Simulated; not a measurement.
# What other settings do to the phonons of LaAs (model cell, started as CsCl type)

Which inputs matter for the phonons of LaAs (model cell, started as CsCl type), and which break the run?

Program: an electronic-structure code. Level of theory: DFT PBEsol, scalar-relativistic, plane waves, PAW. Results are calculated unless marked as measured.

Most raw output is cut from this account.

The structure was built from a prototype and need not be the compound's stable phase.

## 1. The structure

Symmetry: Pm-3m, No. 221, cubic system. Conventional cell: a = 3.686 Å, b = 3.686 Å, c = 3.686 Å, α = 90.00°, β = 90.00°, γ = 90.00°. Nearest to La lie 8 As at 3.19 Å. Nearest to As lie 8 La at 3.19 Å. Farther neighbours are not listed.

## 2. Linear response at the zone centre

The cell comes from relaxations at this level that are not shown. The zone centre comes first: it holds the modes that light can see, as far as symmetry allows. No field response is asked, since the mesh shows no gap.

File input.yaml:

```yaml
crystal:
  lattice:
    - [3.6857417172, 0.0, 0.0]
    - [0.0, 3.6857417172, 0.0]
    - [0.0, 0.0, 3.6857417172]
  atoms:
    - { symbol: La, position: [0.0, 0.0, 0.0] }
    - { symbol: As, position: [0.5, 0.5, 0.5] }
kpoints:
  mp_grid: { grid: [12, 12, 12] }
hamiltonian:
  xc: pbesol
scf:
  occupations: { method: methfessel_paxton, width: 0.15 }
output:
  eigenvalues: true
phonons:
  method: dfpt
```

The run is started by

```console
> dft run input.yaml --threads 4 --pin off --max-ram 7168MiB --backend cpu --events-out ev --progress --plain --runs-dir out
```

It took 16 s on 4 threads of Arm Neoverse V2, shared host; peak memory 0.86 GiB; 57 s of CPU time.

Numbers from this step:

- volume per atom: 25.03 Å³
- gap on the k-mesh: 0 eV
- sum-rule residual before enforcement: 1.21e-4 eV/Å²
- point group: m-3m
- highest optical mode at the zone centre (no LO-TO term): 87.64 cm⁻¹
- lowest optical zone-centre mode: 87.64 cm⁻¹

Patterns of degenerate modes are one choice out of their space. Modes at Γ, with each element's share of the kinetic energy:

```
mode  frequency (cm⁻¹)  symmetry  La %  As %
   1               0.0  acoustic    65    35
   2               0.0  acoustic    65    35
   3               0.0  acoustic    65    35
   4              87.6       T1u    35    65
   5              87.6       T1u    35    65
   6              87.6       T1u    35    65
```

Displacements in mode 6 (87.6 cm⁻¹), the largest set to 1:
```
La1  0.00  0.00 -0.54
As2  0.00  0.00  1.00
```

Before it was imposed, the acoustic sum rule was missed by 1.2e-4 eV/Å². Small misses are needed for a sound result but don't prove that mesh and cutoff are converged. The lowest optical mode is real, 87.6 cm⁻¹.

## 3. Phonons on a q mesh

Stability and thermal properties need the whole zone. Linear response on a 4×4×4 q mesh gives force constants as far as a supercell of that size would.

input.yaml, as its differences from that of step 2:

```diff
@@ -18 +18,8 @@
   method: dfpt
+  qmesh: [4, 4, 4]
+  temperatures: { t_max: 1000, t_step: 50 }
+  qpath:
+    path:
+      - [[0.0, 0.0, 0.0], [0.0, 0.5, 0.0], [0.5, 0.5, 0.0], [0.0, 0.0, 0.0], [0.5, 0.5, 0.5], [0.0, 0.5, 0.0]]
+      - [[0.5, 0.5, 0.5], [0.5, 0.5, 0.0]]
+    npoints: 10
```

It took 7.7 min on 4 threads; peak memory 2.5 GiB; 30 min of CPU time.

Numbers from this step:

* sum-rule residual before enforcement: 2.59e-5 eV/Å²
* lowest frequency on the path: -70.81 cm⁻¹
* highest frequency on the path or at a solved wavevector: 169.2 cm⁻¹
* lowest mode on the q mesh (acoustic modes at Γ apart): -70.05 cm⁻¹

Frequencies (cm⁻¹) solved at each irreducible wavevector; negative means imaginary. Frequencies by wavevector, by row:

```
q in reciprocal lattice units  star  mode 1  mode 2  mode 3  mode 4  mode 5  mode 6
                        0 0 0     1       0       0       0    87.6    87.6    87.6
                     0 0 0.25     6   -46.6   -46.6      84    97.2    97.2   149.3
                     0 0 -0.5     3   -63.4   -63.4   103.8   103.8     119   169.2
                  0 0.25 0.25    12   -64.8    65.9    77.3    94.7   137.4   147.4
                  0 0.25 -0.5    12   -67.5    66.5    87.5     102   137.8   159.4
                  0 -0.5 -0.5     3     -70    62.2    91.6    91.6   157.1   157.1
               0.25 0.25 0.25     8    68.3    68.3    72.9   135.6   135.6   139.2
               0.25 0.25 -0.5    12    59.8    68.9      93   130.6   131.4   154.3
               0.25 -0.5 -0.5     6    65.5      93      93   113.7   146.9   146.9
               -0.5 -0.5 -0.5     1   102.5   102.5   102.5   142.1   142.1   142.1
```

Symmetry leaves 10 wavevectors to solve. The lowest mode among them, the acoustic zeros apart, lies at q = (0, -0.5, -0.5) and is imaginary, 70.0i cm⁻¹, so the energy falls along it.

## 4. Test: a key typed from memory

The change under test: a key typed from memory. Against the base run the input also has no q mesh and a cap on SCF iterations.

input.yaml, the sections that differ from step 3:

```yaml
scf:
  occupations: { method: methfessel_paxton, width: 0.15 }
  max_iter: 60
phonons:
  method: dfpt
  qgrid: [2, 2, 2]
# crystal, kpoints, hamiltonian, output: as in step 3
```

Run time: 0.01 s. Hardware: 4 threads; peak memory 0.13 GiB.

The input was rejected at the start.

The program's message: “Error: YAML parse error: error: line 20 column 3: unknown field `qgrid`, expected one of method, supercell, amplitude, qpath, qmesh, interpolated_qmesh, qpoints, eigenvectors, temperatures, dr2_thresh …”

A key was misspelt on purpose.

## 5. Test: a typed displacement of 0.002 Å

The change under test: a typed displacement of 0.002 Å. A short step drowns in force noise and a long one picks up anharmonic terms. Against the base run the input also has finite displacements, to which this key belongs, in place of linear response, in a 2×2×2 supercell.

input.yaml, the sections that differ from step 4:

```yaml
scf:
  occupations: { method: methfessel_paxton, width: 0.15 }
phonons:
  method: fd
  supercell: [2, 2, 2]
  temperatures: { t_max: 1000, t_step: 50 }
  qpath:
    path:
      - [[0.0, 0.0, 0.0], [0.0, 0.5, 0.0], [0.5, 0.5, 0.0], [0.0, 0.0, 0.0], [0.5, 0.5, 0.5], [0.0, 0.5, 0.0]]
      - [[0.5, 0.5, 0.5], [0.5, 0.5, 0.0]]
    npoints: 10
  amplitude: 0.002
# crystal, kpoints, hamiltonian, output: as in step 4
```

Wall time 89 s (4 threads); peak memory 2.2 GiB.

The run was cut off at its time limit.

The program's message: “Warning: RAYON”

## 6. Test: first element's mass doubled

The change under test: first element's mass doubled. Force constants stay, and frequencies scale with the masses. Against the base run the input also has a 2×2×2 q mesh.

input.yaml, as its differences from that of step 5:

```diff
@@ -17,4 +17,4 @@
 phonons:
-  method: fd
-  supercell: [2, 2, 2]
+  method: dfpt
+  qmesh: [2, 2, 2]
   temperatures: { t_max: 1000, t_step: 50 }
@@ -25,2 +25,2 @@
     npoints: 10
-  amplitude: 0.002
+  masses: [{ species: La, mass: 277.811 }]
```

Elapsed: 70 s, on 4 threads; peak memory 1.1 GiB.

The run was cut off at the time limit after its SCF cycle had converged; no result of it is taken.

The program's message: “Warning: RAYON”

## 7. Results

```json
{
  "highest optical mode at the zone centre (no LO-TO term), base": "87.6 cm⁻¹",
  "lowest optical zone-centre mode, base": "87.6 cm⁻¹"
}
```

With a key typed from memory the run was refused at the start: a misspelt key. With a typed displacement of 0.002 Å the run was stopped at its time limit after 89 s, which says nothing on the setting. With first element's mass doubled the run was stopped at its time limit after 70 s, which says nothing on the setting. The base run itself has imaginary modes: it ran to its end, but the structure is not a minimum. With no gap, or one that is small against the smearing, the frequencies hang on the k mesh and the smearing, most of all near Kohn anomalies. A semilocal functional can close a gap that the real compound would have, so the metallic treatment may be an artefact of the level. Spin-orbit coupling is left out, which can matter for the heavy elements here. A phonon run warned that its eigensolver left some bands unconverged in a pass. The starting cell was built on a prototype and not taken from a measurement, so the phase need not exist. These are harmonic frequencies at zero temperature: anharmonic shifts, linewidths and thermal expansion are left out.

[Logs are printed without paths, hosts, clocks, repeated set-up lines and the standing remarks that a program may print on its own settings, such as how far it seeks lower states.]

[Hosts, paths, dates, database ids (printed as entryN), source tags and the programs' standing remarks are cut or masked in the printed files.]
